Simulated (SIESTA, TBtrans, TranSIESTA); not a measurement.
# Transport through 11 atomic layers of GaP(001), P-terminated, between Al(100) leads (relaxed at zero bias, lead layers held), part 4 of 4

Which level of theory is enough for the transmission of 11 atomic layers of GaP(001), P-terminated, between Al(100) leads (relaxed at zero bias, lead layers held)? The current runs along the third cell vector; the first and last atoms are layers of the leads.

SIESTA 5.4.2, TranSIESTA 5.4.2 and TBtrans 5.4.2; PBE, numerical atomic orbitals (DZP), PseudoDojo norm-conserving files converted to PSML; other levels are named step by step (the session's first sound run).

So far, conductance (G₀): step 5 (transmission at zero bias) 0.0160; step 7 (case periodic cell) 0.0159; step 9 (case basis SZP, periodic cell) 0.0128.

## 10. The junction at zero bias, case functional LDA, periodic cell

This step: LDA, numerical atomic orbitals (DZP), PseudoDojo norm-conserving files converted to PSML; periodic run of the junction (SIESTA 5.4.2).

Changed here: functional LDA, periodic cell. The functional moves the levels of the channel against the Fermi level. The electrode was run again at this level first.

DEV.fdf

```
SystemLabel DEV
NumberOfAtoms 37
NumberOfSpecies 3
%block ChemicalSpeciesLabel
  1 13 Al
  2 15 P
  3 31 Ga
%endblock ChemicalSpeciesLabel
LatticeConstant 1.0 Ang
%block LatticeVectors
  4.040000 0.000000 0.000000
  0.000000 4.040000 0.000000
  0.000000 0.000000 39.997954
%endblock LatticeVectors
AtomicCoordinatesFormat Ang
%block AtomicCoordinatesAndAtomicSpecies
  0.000000 0.000000 1.010000 1
  2.020000 2.020000 1.010000 1
  2.020000 0.000000 3.030000 1
  0.000000 2.020000 3.030000 1
  0.000000 0.000000 5.050000 1
  2.020000 2.020000 5.050000 1
  2.020000 0.000000 7.070000 1
  0.000000 2.020000 7.070000 1
  -0.000000 0.000000 8.914261 1
  2.020000 2.020000 9.038643 1
  2.020000 0.000000 10.812005 1
  -0.000000 2.020000 10.978195 1
  -0.000000 0.000000 12.475696 2
  2.020000 -0.000000 13.856612 3
  2.020002 2.020000 15.128993 2
  0.000009 2.020000 16.420241 3
  0.000000 0.000000 17.705553 2
  2.020000 0.000000 18.988736 3
  2.020000 2.020000 20.272406 2
  -0.000000 2.020000 21.557609 3
  -0.000000 0.000000 22.849570 2
  2.020000 -0.000000 24.122881 3
  2.020000 2.020000 25.506970 2
  2.020000 -0.000000 27.171450 1
  0.000000 2.020000 27.004243 1
  0.000000 0.000000 28.951788 1
  2.020000 2.020000 29.082556 1
  2.020000 0.000000 30.956140 1
  0.000000 2.020000 30.972472 1
  0.000000 0.000000 32.927954 1
  2.020000 2.020000 32.927954 1
  2.020000 0.000000 34.947954 1
  0.000000 2.020000 34.947954 1
  0.000000 0.000000 36.967954 1
  2.020000 2.020000 36.967954 1
  2.020000 0.000000 38.987954 1
  0.000000 2.020000 38.987954 1
%endblock AtomicCoordinatesAndAtomicSpecies
XC.Functional LDA
XC.Authors PW92
PAO.BasisSize DZP
PAO.EnergyShift 0.01 Ry
PAO.SplitNorm 0.15
Mesh.Cutoff 250 Ry
ElectronicTemperature 300 K
Spin non-polarized
MaxSCFIterations 200
SCF.MustConverge true
SCF.DM.Tolerance 0.0001
SCF.H.Tolerance 0.001 eV
SCF.Mixer.Method Pulay
SCF.Mixer.Weight 0.05
SCF.Mixer.History 10
WriteMullikenPop 1
%block kgrid.MonkhorstPack
  6 0 0 0.0
  0 6 0 0.0
  0 0 2 0.0
%endblock kgrid.MonkhorstPack
%block TS.Elecs
  Left
  Right
%endblock TS.Elecs
%block TS.Elec.Left
  HS ELEC.TSHS
  DM-init bulk
  chemical-potential Left
  semi-inf-direction -A3
  electrode-position 1
  bulk true
  Eta 0.0001 eV
  Out-of-core true
  tbt.Out-of-core false
%endblock TS.Elec.Left
%block TS.Elec.Right
  HS ELEC.TSHS
  DM-init bulk
  chemical-potential Right
  semi-inf-direction +A3
  electrode-position end -1
  bulk true
  Eta 0.0001 eV
  Out-of-core true
  tbt.Out-of-core false
%endblock TS.Elec.Right
%block TS.ChemPots
  Left
  Right
%endblock TS.ChemPots
%block TS.ChemPot.Left
  mu V/2
  contour.eq
    begin
      C-Left
      T-Left
    end
%endblock TS.ChemPot.Left
%block TS.Contour.C-Left
  part circle
  from -40.0 eV + V/2 to -10 kT + V/2
  points 25
  method g-legendre
%endblock TS.Contour.C-Left
%block TS.Contour.T-Left
  part tail
  from prev to inf
  points 10
  method g-fermi
%endblock TS.Contour.T-Left
%block TS.ChemPot.Right
  mu -V/2
  contour.eq
    begin
      C-Right
      T-Right
    end
%endblock TS.ChemPot.Right
%block TS.Contour.C-Right
  part circle
  from -40.0 eV - V/2 to -10 kT - V/2
  points 25
  method g-legendre
%endblock TS.Contour.C-Right
%block TS.Contour.T-Right
  part tail
  from prev to inf
  points 10
  method g-fermi
%endblock TS.Contour.T-Right
TS.Elecs.Neglect.Principal true
TS.Contours.Eq.Pole 2.5 eV
%block TS.Contours.nEq
  neq
%endblock TS.Contours.nEq
%block TS.Contour.nEq.neq
  part line
  from -|V|/2 - 5 kT to |V|/2 + 5 kT
  delta 0.02 eV
  method mid-rule
%endblock TS.Contour.nEq.neq
Diag.ParallelOverK true
SaveElectrostaticPotential true
DM.UseSaveDM true
SolutionMethod diagon
TS.HS.Save true
```

Run with:

```bash
$ OMP_NUM_THREADS=1 mpirun -n 4 siesta DEV.fdf > lda.scf0.out
```

Log:

```text
[...]
initatomlists: Number of atoms, orbitals, and projectors:     37   506   666
siesta: k-grid: Number of k-points = 46
Attempting to read DM from file... Failed...
InitMesh: MESH = 40 x 40 x 384 = 614400
[...]
iscf     Eharris(eV)        E_KS(eV)     FreeEng(eV)     dDmax    Ef(eV) dHmax(eV)
[...]
scf:   22   -13191.857399   -13191.857399   -13191.881013  0.000054 -4.457359  0.003989
   scf:   23   -13191.857398   -13191.857398   -13191.881016  0.000128 -4.457360  0.002698
   scf:   24   -13191.857397   -13191.857398   -13191.881017  0.000073 -4.457392  0.001096
   scf:   25   -13191.857396   -13191.857397   -13191.881017  0.000052 -4.457414  0.000581
[...]
SCF Convergence by DM+H criterion
max |DM_out - DM_in|         :     0.0000519523
max |H_out - H_in|      (eV) :     0.0005805817
SCF cycle converged after 25 iterations
siesta:         Total =  -13191.857397
siesta:         Fermi =      -4.457414
Job completed
```

It took 3.9 min on 4 MPI ranks of Arm Neoverse V2, shared host; peak memory 1.8 GiB.

Counted from each run's Fermi level, the end layer's on-site energies lie 0.060 eV from those of the bulk electrode, a step that scatters a little.

## 11. Transmission at zero bias, case functional LDA, periodic cell

This step: LDA, numerical atomic orbitals (DZP), PseudoDojo norm-conserving files converted to PSML; Hamiltonian of the periodic cell between leads' self-energies (TBtrans 5.4.2).

TBT.fdf

```
TS.Voltage 0 eV
TBT.HS DEV.TSHS
%block TBT.k
  12 0 0 0.0
  0 12 0 0.0
  0 0 1 0.0
%endblock TBT.k
%block TBT.Contour.line
  from -0.62 eV to 0.62 eV
  delta 0.04 eV
  method mid-rule
%endblock TBT.Contour.line
TBT.T.Bulk true
TBT.DOS.Gf true
TBT.T.Eig 0
TBT.Elecs.Eta 0.0001 eV
%include DEV.fdf
```

Run with:

```bash
$ OMP_NUM_THREADS=1 mpirun -n 4 tbtrans TBT.fdf > lda.tbt0.out
```

Log:

```text
[set-up: chosen lines alone; mixer, timer, moment and ruler lines and repeats of a warning are left out throughout]
                           *  WELCOME TO TBtrans  *
reinit: Reading from file TBT.fdf
reinit: System Label: DEV
tbt: Number of transport k-points = 74
tbt: Electronic temperature (reference)             =  300.0000 K
tbt: No applied bias
tbt:           >> Electrodes <<
tbt: >> Left
tbt:   Chemical shift                               =    0.000000 eV
tbt:   Electronic temperature                       =  300.000000 K
[...]
tbt:   Electronic temperature                       =  300.000000 K
tbt:   Electrode self-energy imaginary Eta          =  0.1000E-03 eV
ts:              >> TBtrans contour <<
 Left principal cell is perfect!
 Right principal cell is perfect!
Region (21): [A]-device
  [ 9 -- 29 ]
  [ 1 -- 8 ]
  [ 9 -- 14 ]
  [ 30 -- 37 ]
  [ 23 -- 29 ]
Region (4): [TRI] device region
tbt: [memory] sum of electrode and sparse: 25.367 MB
tbt: Estimated file size of DEV.TBT.nc: 4.463 MB
[...]
Currents (ensure entire Fermi function window):
Left -> Right, V [V] / I [A]:  0.00000     V /  0.00000     A
Left -> Right, V [V] / P [W]:  0.00000     V /  0.00000     W
```

Elapsed: 84 s, on 4 MPI ranks; peak memory 0.29 GiB.

One spin. The transmission by energy, zero at the Fermi level:

| energy (eV) | transmission |
| --- | --- |
| -0.600 | 0.0135 |
| -0.560 | 0.0124 |
| -0.520 | 0.0120 |
| -0.480 | 0.0103 |
| -0.440 | 0.0192 |
| -0.400 | 0.0116 |
| -0.360 | 0.0130 |
| -0.320 | 0.0128 |
| -0.280 | 0.0148 |
| -0.240 | 0.0335 |
| -0.200 | 0.0179 |
| -0.160 | 0.0213 |
| -0.120 | 0.0190 |
| -0.080 | 0.0177 |
| -0.040 | 0.0178 |
| 0.000 | 0.0205 |
| 0.040 | 0.0219 |
| 0.080 | 0.0258 |
| 0.120 | 0.0290 |
| 0.160 | 0.0362 |
| 0.200 | 0.0304 |
| 0.240 | 0.0327 |
| 0.280 | 0.0434 |
| 0.320 | 0.0551 |
| 0.360 | 0.0547 |
| 0.400 | 0.0580 |
| 0.440 | 0.0804 |
| 0.480 | 0.0939 |
| 0.520 | 0.0963 |
| 0.560 | 0.104 |
| 0.600 | 0.121 |

The conductance is 0.0206 G0, 29 % over that of the case PBE, DZP. Per area that is a resistance of 0.102 Ω µm².

## 12. The junction at zero bias

This step: PBE, numerical atomic orbitals (DZP), PseudoDojo norm-conserving files converted to PSML; periodic run of the junction (SIESTA 5.4.2).

 The transverse mesh named in this case acts in the transmission step alone.

Edit DEV.fdf of step 10 so:

```diff
@@ -54,4 +54,4 @@
 %endblock AtomicCoordinatesAndAtomicSpecies
-XC.Functional LDA
-XC.Authors PW92
+XC.Functional GGA
+XC.Authors PBE
 PAO.BasisSize DZP
```

Run with:

```bash
$ OMP_NUM_THREADS=1 mpirun -n 4 siesta DEV.fdf > dense.scf0.out
```

Log:

```text
[...]
initatomlists: Number of atoms, orbitals, and projectors:     37   506   666
siesta: k-grid: Number of k-points = 46
Attempting to read DM from file... Failed...
InitMesh: MESH = 40 x 40 x 384 = 614400
[...]
iscf     Eharris(eV)        E_KS(eV)     FreeEng(eV)     dDmax    Ef(eV) dHmax(eV)
[...]
scf:   22   -13169.940415   -13169.940414   -13169.962374  0.000053 -4.233068  0.003256
   scf:   23   -13169.940418   -13169.940416   -13169.962376  0.000126 -4.232980  0.001971
   scf:   24   -13169.940417   -13169.940417   -13169.962377  0.000065 -4.232957  0.001151
   scf:   25   -13169.940417   -13169.940417   -13169.962377  0.000035 -4.232941  0.000816
[...]
SCF Convergence by DM+H criterion
max |DM_out - DM_in|         :     0.0000350810
max |H_out - H_in|      (eV) :     0.0008158457
SCF cycle converged after 25 iterations
siesta:         Total =  -13169.940417
siesta:         Fermi =      -4.232941
Job completed
```

Wall time 4.2 min (4 MPI ranks); peak memory 1.8 GiB.

Counted from each run's Fermi level, the end layer's on-site energies lie 0.054 eV from those of the bulk electrode, a step that scatters a little.

## 13. Transmission at zero bias

This step: PBE, numerical atomic orbitals (DZP), PseudoDojo norm-conserving files converted to PSML; Hamiltonian of the periodic cell between leads' self-energies (TBtrans 5.4.2).

Edit TBT.fdf of step 11 so:

```diff
@@ -3,4 +3,4 @@
 %block TBT.k
-  12 0 0 0.0
-  0 12 0 0.0
+  24 0 0 0.0
+  0 24 0 0.0
   0 0 1 0.0
```

Run with:

```bash
$ OMP_NUM_THREADS=1 mpirun -n 4 tbtrans TBT.fdf > dense.tbt0.out
```

Log:

```text
[set-up: chosen lines alone; mixer, timer, moment and ruler lines and repeats of a warning are left out throughout]
                           *  WELCOME TO TBtrans  *
reinit: Reading from file TBT.fdf
reinit: System Label: DEV
tbt: Number of transport k-points = 290
tbt: Electronic temperature (reference)             =  300.0000 K
tbt: No applied bias
tbt:           >> Electrodes <<
tbt: >> Left
tbt:   Chemical shift                               =    0.000000 eV
tbt:   Electronic temperature                       =  300.000000 K
[...]
tbt:   Electronic temperature                       =  300.000000 K
tbt:   Electrode self-energy imaginary Eta          =  0.1000E-03 eV
ts:              >> TBtrans contour <<
 Left principal cell is perfect!
 Right principal cell is perfect!
Region (21): [A]-device
  [ 9 -- 29 ]
  [ 1 -- 8 ]
  [ 9 -- 14 ]
  [ 30 -- 37 ]
  [ 23 -- 29 ]
Region (4): [TRI] device region
tbt: [memory] sum of electrode and sparse: 25.393 MB
tbt: Estimated file size of DEV.TBT.nc: 17.471 MB
[...]
Currents (ensure entire Fermi function window):
Left -> Right, V [V] / I [A]:  0.00000     V /  0.00000     A
Left -> Right, V [V] / P [W]:  0.00000     V /  0.00000     W
```

Run time: 5.5 min. Hardware: 4 MPI ranks; peak memory 0.32 GiB.

One spin. Table of transmission by energy, zero at the Fermi level:

energy (eV), transmission and a bar:
```
   -0.600      0.010 #
   -0.560      0.013 ##
   -0.520      0.011 #
   -0.480      0.009 
   -0.440      0.008 
   -0.400      0.011 #
   -0.360      0.008 
   -0.320      0.009 
   -0.280      0.010 #
   -0.240      0.012 #
   -0.200      0.010 #
   -0.160      0.015 ##
   -0.120      0.019 ###
   -0.080      0.016 ###
   -0.040      0.014 ##
    0.000      0.017 ###
    0.040      0.014 ##
    0.080      0.016 ###
    0.120      0.020 ####
    0.160      0.025 #####
    0.200      0.028 ######
    0.240      0.034 ########
    0.280      0.039 ##########
    0.320      0.043 ###########
    0.360      0.047 ############
    0.400      0.053 ##############
    0.440      0.064 #################
    0.480      0.076 #####################
    0.520      0.081 #######################
    0.560      0.085 ########################
    0.600      0.105 ##############################
```

The conductance is 0.0158 G0, 0.98 % under that of the case PBE, DZP. Per area that is a resistance of 0.133 Ω µm².

## 14. The ladder of levels

This step: transmission of one junction over levels of basis, functional and code, with cost (SIESTA post-processed).

The levels are set side by side. They share one geometry, unless a row names other leads, so they differ by the settings that each row names.

Times from shared hosts. Ladder, by row:

| level | program | T at E_F, sum over listed spins | conductance (G0) | r.m.s. of T(E) from the first row | core-minutes, all zero-bias steps |
| --- | --- | --- | --- | --- | --- |
| PBE, DZP | TBtrans | 0.0145 | 0.01595 | 0 | 39.07 |
| periodic cell | TBtrans | 0.01661 | 0.0159 | 0.003818 | 22 |
| basis SZP, periodic cell | TBtrans | 0.01248 | 0.0128 | 0.006747 | 10.47 |
| functional LDA, periodic cell | TBtrans | 0.02054 | 0.02058 | 0.01131 | 22.53 |
| periodic cell, transverse k mesh 24×24 | TBtrans | 0.01727 | 0.0158 | 0.005201 | 39.71 |

1e-10 stands for smaller values and for energies where a level's lead has no channel. Table of transmission by energy, zero at the Fermi level:

| energy (eV) | PBE, DZP | periodic cell | basis SZP, periodic cell | functional LDA, periodic cell | periodic cell, transverse k mesh … |
| --- | --- | --- | --- | --- | --- |
| -0.600 | 0.0117 | 0.00940 | 0.0101 | 0.0135 | 0.0104 |
| -0.560 | 0.00888 | 0.00783 | 0.00717 | 0.0124 | 0.0132 |
| -0.520 | 0.00854 | 0.00925 | 0.00645 | 0.0120 | 0.0108 |
| -0.440 | 0.00794 | 0.00748 | 0.00631 | 0.0192 | 0.00769 |
| -0.400 | 0.00898 | 0.00829 | 0.00619 | 0.0116 | 0.0109 |
| -0.360 | 0.00921 | 0.00875 | 0.00601 | 0.0130 | 0.00792 |
| -0.320 | 0.0101 | 0.00968 | 0.00726 | 0.0128 | 0.00928 |
| -0.280 | 0.0101 | 0.0102 | 0.00812 | 0.0148 | 0.00988 |
| -0.200 | 0.0228 | 0.0162 | 0.0222 | 0.0179 | 0.0103 |
| -0.160 | 0.0166 | 0.0201 | 0.0113 | 0.0213 | 0.0148 |
| -0.120 | 0.0127 | 0.0123 | 0.0110 | 0.0190 | 0.0187 |
| -0.080 | 0.0149 | 0.0134 | 0.0111 | 0.0177 | 0.0158 |
| -0.040 | 0.0166 | 0.0138 | 0.0120 | 0.0178 | 0.0143 |
| 0.000 | 0.0145 | 0.0166 | 0.0125 | 0.0205 | 0.0173 |
| 0.040 | 0.0165 | 0.0164 | 0.0131 | 0.0219 | 0.0142 |
| 0.080 | 0.0201 | 0.0184 | 0.0164 | 0.0258 | 0.0164 |
| 0.120 | 0.0201 | 0.0217 | 0.0170 | 0.0290 | 0.0200 |
| 0.160 | 0.0181 | 0.0315 | 0.0253 | 0.0362 | 0.0249 |
| 0.200 | 0.0256 | 0.0249 | 0.0202 | 0.0304 | 0.0280 |
| 0.280 | 0.0273 | 0.0300 | 0.0225 | 0.0434 | 0.0394 |
| 0.320 | 0.0496 | 0.0463 | 0.0300 | 0.0551 | 0.0427 |
| 0.360 | 0.0503 | 0.0498 | 0.0384 | 0.0547 | 0.0474 |
| 0.400 | 0.0493 | 0.0528 | 0.0475 | 0.0580 | 0.0529 |
| 0.440 | 0.0519 | 0.0596 | 0.0511 | 0.0804 | 0.0637 |
| 0.520 | 0.0810 | 0.0834 | 0.0660 | 0.0963 | 0.0812 |
| 0.560 | 0.0903 | 0.0899 | 0.0758 | 0.104 | 0.0850 |
| 0.600 | 0.0972 | 0.101 | 0.0840 | 0.121 | 0.105 |

## 15. Results

- conductance, PBE, DZP: 0.0160 G₀
- conductance, periodic cell: 0.0159 G₀
- conductance, basis SZP, periodic cell: 0.0128 G₀
- conductance, functional LDA, periodic cell: 0.0206 G₀
- conductance, periodic cell, transverse k mesh 24×24: 0.0158 G₀
- largest force component left on a free atom in the relaxation shown, at its settings: 0.0717 eV/Å

**Reading.** The conductance is 0.0160 G0 by PBE, DZP and spans 0.0128 (basis SZP, periodic cell) to 0.0206 G0 (functional LDA, periodic cell) over the 5 levels of the ladder counted here; side tests aren't counted. So the choice matters moderately. In the case PBE, DZP the junction passes 0.49 % of what the lead's channels allow. Among rungs that give a conductance the cost spans 10 to 40 core-minutes on shared hosts, where costs within about 30 % count as alike and the number of cycles enters too; among the ladder's rungs the cheapest within 10 % of the conductance by PBE, DZP is periodic cell, a match at the Fermi level that need not hold over the whole curve. In the case PBE, DZP T(E) doesn't run one way near the Fermi level; it lies from 0.015 to 0.020 within 0.08 eV. T(E) is not on one transverse mesh throughout (12×12 and 24×24), so differences between cases hold the meshes' errors too. TranSIESTA warns that the electrodes have fewer than the 20 k-points along the current that it recommends. The first level has open boundaries; rungs on a periodic cell are best compared with each other, since against an open run the change of boundary enters too. The barrier is strained to the lead's lattice, with one termination and registry; semilocal functionals give it too small a gap. Of the session's 17 records, 4 are not shown: repeated electrode runs and relaxations, cycles of the same form as earlier ones, some side tests of settings, or summaries that rest on unsound runs.

[Logs are printed without paths, hosts, clocks, repeated set-up lines and the standing remarks that a program may print on its own settings, such as how far it seeks lower states.]

[Hosts, paths, dates, database ids (printed as entryN), source tags and the programs' standing remarks are cut or masked in the printed files.]

[The hand estimate by Mott's formula is printed only where it lies within 25 % of the full integral.]
